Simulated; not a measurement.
# The 1T-PtTe2 bilayer (AA) between two gates

How do the bands of the 1T-PtTe2 bilayer (AA) follow a displacement field between two gates?

Calculated with an electronic-structure code; plane-wave DFT, PBE-D3(BJ), built-in PAW.

### 1. Set-up

The cell holds 6 atoms: 4 Te and 2 Pt. Cell: a = 4.020 Å, b = 4.020 Å, c = 47.397 Å, α = 90.0°, β = 90.0°, γ = 120.0°. Regions: layer 1: 1T-PtTe2, 3 atoms (2 Te and 1 Pt); layer 2: 1T-PtTe2, 3 atoms (2 Te and 1 Pt). Vacuum lies along c.

### 2. Relaxing the slab

The starting cell is a guess, so the in-plane lattice and the atoms are relaxed first, with the slab cut off from its images along the normal.

input.yaml reads:

```yaml
crystal:
  lattice:
    - [4.02, 0.0, 0.0]
    - [-2.01, 3.4814221232, 0.0]
    - [0.0, 0.0, 47.3966535508]
  atoms:
    - { symbol: Te, position: [0.6666666667, 0.3333333333, 0.4135313051] }
    - { symbol: Pt, position: [0.0, 0.0, 0.4393593604] }
    - { symbol: Te, position: [0.3333333333, 0.6666666667, 0.4651874157] }
    - { symbol: Te, position: [0.6666666667, 0.3333333333, 0.5348125843] }
    - { symbol: Pt, position: [0.0, 0.0, 0.5606406396] }
    - { symbol: Te, position: [0.3333333333, 0.6666666667, 0.5864686949] }
  periodic: [true, true, false]
kpoints:
  mp_grid: { grid: [12, 12, 1] }
hamiltonian:
  xc: pbe
  dispersion: d3bj
scf:
  occupations: { method: fermi_dirac, width: 0.05 }
  convergence: { dr2_threshold: 1.0e-09 }
relax:
  f_tol: 0.004
  max_steps: 90
  cell: {}
output:
  write_potential: true
  write_density: true
  volumetric_format: npy
```

Launch:

```console
> dft run input.yaml --threads 4 --pin off --max-ram 16384MiB --backend cpu --events-out ev --progress --plain --runs-dir out
```

Numbers of over 12 decimals in the logs are rounded to 6 here.

Log:

```text
Warning: relax.cell: scf.convergence.dr2_threshold = 1e-9 eV is looser than the 1.81204173984e-10 eV advised for a relaxation that steers and ends on the stress (1e-10 eV for each atom of the cell: 6, times the square of relax.cell.stress_2d_tol = 0.05 N/m over 18.2 Å (the atoms' height at the walk's start and 5 Å past either face), 2.748e-2 GPa, over a crystal's default 0.05). What an SCF threshold leaves in a stress goes as its square root, and in the free energy as the threshold itself, and one threshold admits the most on a small cell: [figures from the program's tests cut] Set scf.convergence.dr2_threshold to 1.81204173984e-10 eV or tighter. [rest of the remark cut]
Engine: dft, aarch64-unknown-linux-gnu
Pseudopotentials: kind: paw
Pseudopotential: Te, paw, valence charge 16, recommended cutoff 420 eV (normal), Te.paw
Pseudopotential: Pt, paw, valence charge 18, recommended cutoff 420 eV (normal), Pt.paw
Functional definition: PBE
  parameter kappa = 0.804
  parameter beta = 0.066725
  exchange = pbe_x(kappa = kappa, mu = beta*pi^2/3)
  correlation = pbe_c(beta = beta)
Crystal: 6 atoms, lattice volume = 663.331 Å³
Basis set: ecut = 420 eV, 13011 PW (Γ), exchange–correlation on 54×54×640 points (8 copies of the dense FFT grid, shifted against one another)
Bands: 60, of which v1, the nominal top of the filled ones, is band 50 counted from 1 (49 counted from 0)
Symmetry: 12 space group operations
Space group: P-3m1 (ITA 164), of the structure as read, at distance tolerance 8.7e-5 Å
k-points: 19 of 144
Non-local potential: Te, projectors of the file, l = 0: 2, l = 1: 2, l = 2: 2, l = 3: 2
Non-local potential: Pt, projectors of the file, l = 0: 3, l = 1: 2, l = 2: 2, l = 3: 1
PAW form: soft (Blöchl's): semilocal exchange-correlation on the pseudo side does not see the compensation charge
PAW one-centre angular grid: Te, 590 points (default); XC on 64 Gauss nodes
PAW one-centre angular grid: Pt, 590 points (default); XC on 64 Gauss nodes
Initial density: superposition of atomic densities (neutral atoms: chi_scale 0, normalization atom), corrected by the library's trained network
Initial wavefunctions: pseudopotential atomic-orbital guess
Functional: x = pbe(κ = 0.804, μ = 0.219515), c = pbe(β = 0.066725)
SCF iter   1: F=—  HF=-52969.954851 eV  |F-HF|=—  |Δ(HF+E_count)|=         —  Δρ=1.37e-3  dr2=2.85e-2  ethr=1.77e-3  ⟨swp⟩=16.5  Hψ=7255  notcnv=0  defer=20
preconditioner: auto → LDOS  [insulator: Δε(μ)=0.272 eV  Ē_g=8.923 eV  σ=0.050 eV  W_gap=0.50  n_scr=108 (ndim 8)  ℏωp=9.6 eV  f_vac=0.746  D(μ)=1.06/eV (n_scr^D=8)  ε∞_Penn≈2.1  β→1.0]
SCF iter   2: F=—  HF=-52969.946329 eV  |F-HF|=—  |Δ(HF+E_count)|=   8.52e-3  Δρ=1.36e-3  dr2=4.42e-2  ethr=2.85e-5  ⟨swp⟩=4.8  Hψ=3471  notcnv=0  defer=53
SCF iter   3: F=—  HF=-52969.938928 eV  |F-HF|=—  |Δ(HF+E_count)|=   7.40e-3  Δρ=3.41e-4  dr2=5.33e-3  ethr=2.85e-5  ⟨swp⟩=3.2  Hψ=2290  notcnv=0  defer=53
SCF iter   4: F=—  HF=-52969.938246 eV  |F-HF|=—  |Δ(HF+E_count)|=   6.81e-4  Δρ=1.15e-4  dr2=2.96e-4  ethr=5.33e-6  ⟨swp⟩=3.2  Hψ=1919  notcnv=0  defer=53
SCF iter   5: F=—  HF=-52969.938193 eV  |F-HF|=—  |Δ(HF+E_count)|=   5.35e-5  Δρ=2.21e-5  dr2=4.64e-6  ethr=2.96e-7  ⟨swp⟩=3.8  Hψ=2405  notcnv=0  defer=53
SCF iter   6: F=—  HF=-52969.938341 eV  |F-HF|=—  |Δ(HF+E_count)|=   1.48e-4  Δρ=9.75e-6  dr2=1.12e-6  ethr=4.64e-9  ⟨swp⟩=3.7  Hψ=2617  notcnv=0  defer=53
SCF iter   7: F=—  HF=-52969.938341 eV  |F-HF|=—  |Δ(HF+E_count)|=   4.54e-7  Δρ=2.20e-6  dr2=6.79e-8  ethr=1.12e-9  ⟨swp⟩=3.1  Hψ=2028  notcnv=0  defer=53
SCF iter   8: F=—  HF=-52969.938341 eV  |F-HF|=—  |Δ(HF+E_count)|=   1.11e-7  Δρ=1.15e-6  dr2=1.02e-8  ethr=6.79e-11  ⟨swp⟩=3.4  Hψ=2313  notcnv=0  defer=53
SCF iter   9: F=-52969.938341 eV  HF=-52969.938341 eV  |F-HF|=6.81e-9  |Δ(HF+E_count)|=   3.52e-8  Δρ=2.38e-7  dr2=3.14e-10  ethr=1.00e-12  ⟨swp⟩=10.1  Hψ=9117  notcnv=0
SCF 1 converged in 9 iterations: F = -52969.938341 eV  dr2 = 3.14e-10
  greatest PAW one-centre occupation: 1.000 electrons in one spin orbital (limit 2), on the Pt atom at site 4 (counted from 0), in its partial waves of l = 0
relax step   1: F+E_penalty+E_count = -52969.93834121 eV  Δ(F+E_penalty+E_count) = +0.000e0 eV  max|allowed force component| = 2.008e0 eV/Å  Δτ_max = 0.0000 Å  P = +8.386 N/m  Ω = 663.331 Å³  fix = [c, alpha, beta]  reactions: c +0.000 N/m  (9 SCF iters, accepted)
Crystal: 6 atoms, lattice volume = 671.021 Å³
Basis set: ecut = 420 eV, 13131 PW (Γ), exchange–correlation on 54×54×640 points (8 copies of the dense FFT grid, shifted against one another)
Initial density: handed on by an earlier stage of this run
Initial wavefunctions: those handed on with the density
iter 1 solved again at ethr=1.41e-4 eV; its pass at ethr=3.10e-3 eV (dr2=1.41e-1 eV) is discarded
SCF iter   1: F=—  HF=-52970.570317 eV  |F-HF|=—  |Δ(HF+E_count)|=         —  Δρ=5.08e-3  dr2=1.46e-1  ethr=1.41e-4  ⟨swp⟩=4.8  Hψ=7264  notcnv=0
preconditioner: auto → LDOS  [metal: Δε(μ)=0.062 eV  Ē_g=8.336 eV  σ=0.050 eV  W_gap=0.28  n_scr=106 (ndim 8)  ℏωp=9.5 eV  f_vac=0.738  D(μ)=2.20/eV (n_scr^D=10)  β→1.0]
SCF iter   2: F=—  HF=-52970.573350 eV  |F-HF|=—  |Δ(HF+E_count)|=   3.03e-3  Δρ=2.63e-3  dr2=1.19e-1  ethr=1.41e-4  ⟨swp⟩=4.8  Hψ=3282  notcnv=0  defer=14
SCF iter   3: F=—  HF=-52970.549719 eV  |F-HF|=—  |Δ(HF+E_count)|=   2.36e-2  Δρ=6.90e-4  dr2=7.08e-3  ethr=1.19e-4  ⟨swp⟩=4.1  Hψ=2509  notcnv=0  defer=32
SCF iter   4: F=—  HF=-52970.548201 eV  |F-HF|=—  |Δ(HF+E_count)|=   1.52e-3  Δρ=1.71e-4  dr2=3.29e-4  ethr=7.08e-6  ⟨swp⟩=3.1  Hψ=2342  notcnv=0  defer=35
SCF iter   5: F=—  HF=-52970.548243 eV  |F-HF|=—  |Δ(HF+E_count)|=   4.17e-5  Δρ=4.02e-5  dr2=1.18e-5  ethr=3.29e-7  ⟨swp⟩=4.2  Hψ=2713  notcnv=0  defer=35
SCF iter   6: F=—  HF=-52970.548258 eV  |F-HF|=—  |Δ(HF+E_count)|=   1.51e-5  Δρ=1.32e-5  dr2=2.13e-6  ethr=1.18e-8  ⟨swp⟩=3.4  Hψ=2525  notcnv=0  defer=35
SCF iter   7: F=—  HF=-52970.548379 eV  |F-HF|=—  |Δ(HF+E_count)|=   1.21e-4  Δρ=4.96e-6  dr2=3.74e-7  ethr=2.13e-9  ⟨swp⟩=3.3  Hψ=2348  notcnv=0  defer=35
SCF iter   8: F=—  HF=-52970.548379 eV  |F-HF|=—  |Δ(HF+E_count)|=   3.80e-8  Δρ=1.34e-6  dr2=1.72e-8  ethr=3.74e-10  ⟨swp⟩=2.8  Hψ=1769  notcnv=0  defer=35
SCF iter   9: F=—  HF=-52970.548379 eV  |F-HF|=—  |Δ(HF+E_count)|=   1.73e-7  Δρ=3.51e-7  dr2=1.58e-9  ethr=1.72e-11  ⟨swp⟩=3.2  Hψ=2279  notcnv=0  defer=35
SCF iter  10: F=-52970.548379 eV  HF=-52970.548379 eV  |F-HF|=2.56e-9  |Δ(HF+E_count)|=   5.08e-8  Δρ=1.04e-7  dr2=8.43e-11  ethr=1.00e-12  ⟨swp⟩=11.1  Hψ=7723  notcnv=0
SCF 2 converged in 10 iterations: F = -52970.548379 eV  dr2 = 8.43e-11
[...]
SCF iter   8: F=—  HF=-52970.701002 eV  |F-HF|=—  |Δ(HF+E_count)|=   2.93e-7  Δρ=2.24e-6  dr2=1.04e-7  ethr=4.93e-10  ⟨swp⟩=3.1  Hψ=2147  notcnv=0  defer=13
SCF iter   9: F=—  HF=-52970.701002 eV  |F-HF|=—  |Δ(HF+E_count)|=   9.80e-8  Δρ=9.06e-7  dr2=5.25e-9  ethr=1.04e-10  ⟨swp⟩=3.2  Hψ=2252  notcnv=0  defer=13
SCF iter  10: F=-52970.701002 eV  HF=-52970.701002 eV  |F-HF|=3.68e-9  |Δ(HF+E_count)|=   1.38e-8  Δρ=2.78e-7  dr2=6.75e-10  ethr=1.00e-12  ⟨swp⟩=12.3  Hψ=8562  notcnv=0
SCF 3 converged in 10 iterations: F = -52970.701002 eV  dr2 = 6.75e-10
relax step   3: F+E_penalty+E_count = -52970.70100248 eV  Δ(F+E_penalty+E_count) = -1.526e-1 eV  max|allowed force component| = 1.976e-1 eV/Å  Δτ_max = 0.1949 Å  P = -0.899 N/m  Ω = 657.138 Å³  energy of the carried Pulay correction = +3.779e-4 eV  fix = [c, alpha, beta]  reactions: c -0.000 N/m  (10 SCF iters, accepted)
[...]
relax step   4: F+E_penalty+E_count = -52970.70188515 eV  Δ(F+E_penalty+E_count) = -8.827e-4 eV  max|allowed force component| = 2.747e-1 eV/Å  Δτ_max = 0.1496 Å  P = +0.616 N/m  Ω = 657.070 Å³  energy of the carried Pulay correction = +3.820e-4 eV  fix = [c, alpha, beta]  reactions: c +0.000 N/m  (10 SCF iters, accepted)
[...]
relax step   5: F+E_penalty+E_count = -52970.71942593 eV  Δ(F+E_penalty+E_count) = -1.754e-2 eV  max|allowed force component| = 2.397e-2 eV/Å  Δτ_max = 0.0713 Å  P = +0.086 N/m  Ω = 659.708 Å³  energy of the carried Pulay correction = +2.206e-4 eV  fix = [c, alpha, beta]  reactions: c +0.000 N/m  (9 SCF iters, accepted)
[...]
relax step   6: F+E_penalty+E_count = -52970.71951132 eV  Δ(F+E_penalty+E_count) = -8.539e-5 eV  max|allowed force component| = 8.882e-3 eV/Å  Δτ_max = 0.0038 Å  P = -0.049 N/m  Ω = 659.887 Å³  energy of the carried Pulay correction = +2.097e-4 eV  fix = [c, alpha, beta]  reactions: c -0.000 N/m  (7 SCF iters, accepted)
[...]
relax step   7: F+E_penalty+E_count = -52970.71953161 eV  Δ(F+E_penalty+E_count) = -2.029e-5 eV  max|allowed force component| = 3.782e-5 eV/Å  Δτ_max = 0.0005 Å  P = -0.002 N/m  Ω = 659.756 Å³  energy of the carried Pulay correction = +2.177e-4 eV  fix = [c, alpha, beta]  reactions: c -0.000 N/m  (6 SCF iters, accepted)
Initial wavefunctions: pseudopotential atomic-orbital guess (no wavefunctions were taken with the density)
iter 1 solved again at ethr=8.39e-7 eV; its pass at ethr=3.10e-3 eV (dr2=8.39e-4 eV) is discarded
SCF iter   1: F=—  HF=-52970.719203 eV  |F-HF|=—  |Δ(HF+E_count)|=         —  Δρ=4.31e-6  dr2=3.41e-8  ethr=8.39e-7  ⟨swp⟩=5.8  Hψ=11727  notcnv=0
eigensolver tolerance schedule: the retry pair's looser diagonalisation over-reported the residual by 24593.76 of it (diagonalisation noise at an unbounded share of the residual, at the tolerance the schedule requests for it); recorded, not acted on — ethr = c·dr2/N_el stays at c = 1.0e-1
SCF iter   2: F=—  HF=-52970.719323 eV  |F-HF|=—  |Δ(HF+E_count)|=   1.20e-4  Δρ=2.69e-6  dr2=6.43e-8  ethr=3.41e-11  ⟨swp⟩=5.9  Hψ=4590  notcnv=0
SCF iter   3: F=—  HF=-52970.719323 eV  |F-HF|=—  |Δ(HF+E_count)|=   1.57e-8  Δρ=9.74e-7  dr2=4.72e-9  ethr=3.41e-11  ⟨swp⟩=3.0  Hψ=2280  notcnv=0
SCF iter   4: F=—  HF=-52970.719323 eV  |F-HF|=—  |Δ(HF+E_count)|=   6.14e-9  Δρ=3.51e-7  dr2=1.48e-9  ethr=4.72e-12  ⟨swp⟩=3.0  Hψ=2475  notcnv=0
SCF iter   5: F=-52970.719323 eV  HF=-52970.719323 eV  |F-HF|=1.75e-10  |Δ(HF+E_count)|=  3.35e-10  Δρ=1.34e-7  dr2=2.16e-10  ethr=1.00e-12  ⟨swp⟩=19.4  Hψ=8933  notcnv=0
SCF 8 converged in 5 iterations: F = -52970.719323 eV  dr2 = 2.16e-10
relax step   8: F+E_penalty+E_count = -52970.71932333 eV  Δ(F+E_penalty+E_count) = +2.083e-4 eV  max|allowed force component| = 3.305e-5 eV/Å  Δτ_max = 0.0000 Å  P = -0.004 N/m  Ω = 659.756 Å³  fix = [c, alpha, beta]  reactions: c -0.000 N/m  stress off target by 3.63e-3 N/m on what of the cell is left free  SCF on the basis re-selected at this cell (its energy is not comparable with the rows above)  (5 SCF iters)
basis re-selected at this cell: Δ(F+E_penalty+E_count) = +2.083e-4 eV, ΔP = -0.001 N/m vs the last step (what re-selecting the basis moved, of the pressure what is left beyond the Pulay correction that the steps carried, after the strain that the cell walked since its last selection, with what the two solves' SCF thresholds leave and, on support functions, any second-order correction that the steps lacked; it is no m [...]
WARN: The output density's exchange-correlation potential varies sharply where the density is thin. Do not read a vacuum level from v_tot or v_xc, or from such a field of the output density. On a cell that repeats whose density bears no net charge and no dipole along the vacuum's axis use v_es (v_loc + v_h of the components); under efield.dipole_correction with no amplitude use v_es + v_field, which holds any externa [...]
SCF converged after 5 iterations
Free energy (F): -52970.719323 eV
Harris-Foulkes:  -52970.719323 eV  (|F-HF|=1.75e-10)
Internal energy: -52970.700459 eV  (E = F + TS)
E sigma→0 (E₀):  -52970.709891 eV
Entropy (-TS):   -0.018864 eV (-3.144 meV/atom)
Fermi energy:    -4.260785 eV
--- Per-component energies (eV) ---
  E_band       = -3201.807213
  E_kinetic    = 2000.904819
  E_local      = -565115.890203  (includes V_loc(G=0)·N_el)
  E_nonlocal   = -843.115249
  E_hartree    = 281940.033766
  E_xc         = -1022.484154
  E_vxc        = -1024.620487  (∫ρ·V_xc dr)
  E_paw        = -37558.584447  (= ΣΔE_a)
  E_vpaw       = -2099.149931  (= ΣTr[D̂ρ^β])
  E_aug_tail   = -0.000273  (compensation charges beyond the density's cutoff)
  E_ewald      = 267631.121739
  E_disp       = -2.686457  (pairwise vdW)
  E_smearing   = -0.018864  (= −TS)
  E_closure    = -0.000000  (closes the sum)
  Σ components = -52970.719323   (vs F -52970.719323, Δ=0.00e0)
--- Forces (eV/Å), atoms counted from 1 ---
  atom   1  Te    -0.00000000    -0.00000000    -0.00001915
  atom   2  Pt    -0.00000000     0.00000000    -0.00003305
  atom   3  Te     0.00000000     0.00000000     0.00001750
  atom   4  Te    -0.00000000    -0.00000000    -0.00001750
  atom   5  Pt     0.00000000    -0.00000000     0.00003305
  atom   6  Te    -0.00000000     0.00000000     0.00001915
  max |Σ_I F_I| component: 3.90e-18 eV/Å
--- 2D stress c σ (N/m, compression-positive) ---
       -0.003626      -0.000000      -0.000000
        0.000000      -0.003626       0.000000
       -0.000000       0.000000      -0.000000
  P = ½ c Tr σ = -0.0036 N/m
--- Band table (eV; the first three rows and the last of 19) ---
  k-point 0: bands = [... 46 lower, -5.2327, -4.7790, -4.7790, -3.9550, -2.9150, -2.9150, -2.2660, -2.2660, ... 6 higher]
  k-point 1: bands = [... 46 lower, -5.3058, -5.0626, -4.8212, -3.8498, -3.2267, -3.0481, -2.7827, -2.3266, ... 6 higher]
  k-point 2: bands = [... 46 lower, -5.5502, -5.2510, -5.0096, -4.6877, -3.6594, -3.2660, -2.9383, -2.4310, ... 6 higher]
  k-point 18: bands = [... 46 lower, -6.8277, -6.8277, -6.2652, -6.2652, -4.2127, -4.2127, -2.7360, -2.7360, ... 6 higher]
  the weakly bound empty levels are not read free of the cell's end (no_gap_told)
--- Relaxed structure (7 steps of the walk, 7 accepted, 1 SCFs on fresh bases) ---
  F+E_penalty+E_count = -52970.71932333 eV   max|allowed force component| = 3.305e-5 eV/Å   (the final SCF, on the basis selected at the relaxed cell)
  cell:  # Å, volume = 659.7558 Å³
    - [4.009151, 0, 0]
    - [-2.004576, 3.472027, 0]
    - [0, 0, 47.3966535508]
  atoms:
    - { symbol: Te, position: [0.666667, 0.333333, 0.415865] }
    - { symbol: Pt, position: [1.5880465510886521e-18, 3.1760931021773034e-18, 0.445663] }
    - { symbol: Te, position: [0.333333, 0.666667, 0.474321] }
    - { symbol: Te, position: [0.666667, 0.333333, 0.525679] }
    - { symbol: Pt, position: [-1.5880465510886513e-18, -3.1760931021773042e-18, 0.554337] }
    - { symbol: Te, position: [0.333333, 0.666667, 0.584135] }
```

It took 93 s on 4 threads of Arm Neoverse V1, shared host; peak memory 1.5 GiB; 6.1 min of CPU time.

The steps of the relaxation:

| step | energy less that of the first step (eV) | largest force component (eV/Å) | volume (Å³) |
| --- | --- | --- | --- |
| 1 | 0.0000 | 2.0078 | 663.33 |
| 2 | -0.6100 | 0.3803 | 671.02 |
| 3 | -0.7627 | 0.1976 | 657.14 |
| 4 | -0.7635 | 0.2747 | 657.07 |
| 5 | -0.7811 | 0.0240 | 659.71 |
| 6 | -0.7812 | 0.0089 | 659.89 |
| 7 | -0.7812 | 0.0000 | 659.76 |
| 8* | -0.7810 | 0.0000 | 659.76 |

Relaxation steps marked * repeat the geometry before them on a plane-wave basis chosen anew for their cell, so energy and pressure can jump there.

The run keeps the 12 symmetry operations that it works with, so distortions that break them were not tested.

| cell as run | before | after | change |
| --- | --- | --- | --- |
| a (Å) | 4.020 | 4.009 | -0.3 % |
| b (Å) | 4.020 | 4.009 | -0.3 % |

The atoms that moved most (Å, along periodic axes as changes of fractional coordinates times the final cell, across vacuum about the mean position):

| atom | dx | dy | dz | length |
| --- | --- | --- | --- | --- |
| Te3 | 0.000 | 0.000 | 0.433 | 0.433 |
| Te4 | 0.000 | 0.000 | -0.433 | 0.433 |
| Pt2 | 0.000 | 0.000 | 0.299 | 0.299 |
| Pt5 | 0.000 | 0.000 | -0.299 | 0.299 |
| Te1 | 0.000 | 0.000 | 0.111 | 0.111 |
| Te6 | 0.000 | 0.000 | -0.111 | 0.111 |

Final coordinates:

```cif
data_structure
_symmetry_space_group_name_H-M 'P 1'
_symmetry_Int_Tables_number 1
_cell_length_a 4.0092
_cell_length_b 4.0092
_cell_length_c 47.3967
_cell_angle_alpha 90.000
_cell_angle_beta 90.000
_cell_angle_gamma 120.000
_cell_volume 659.76
loop_
_atom_site_label
_atom_site_type_symbol
_atom_site_fract_x
_atom_site_fract_y
_atom_site_fract_z
_atom_site_occupancy
Te1 Te 0.66667 0.33333 0.41586 1
Pt2 Pt 0.00000 0.00000 0.44566 1
Te3 Te 0.33333 0.66667 0.47432 1
Te4 Te 0.66667 0.33333 0.52568 1
Pt5 Pt 0.00000 0.00000 0.55434 1
Te6 Te 0.33333 0.66667 0.58414 1
```

Numbers from this step:

| Property | Result |
| --- | --- |
| energy at zero smearing | -52970.7099 eV |

The lattice constant a goes from 4.020 to 4.009 Å.

[end of part 1 of 3]

[Logs are printed without paths, hosts, clocks, repeated set-up lines and the standing remarks that a program may print on its own settings, such as how far it seeks lower states.]

[Hosts, paths, dates, database ids (printed as entryN), source tags and the programs' standing remarks are cut or masked in the printed files.]

[Maps of the electrostatic potential energy from the program leave out the sawtooth potential of an applied field or a dipole correction, so their vacuum need not be flat; planar profiles and work functions include it.]
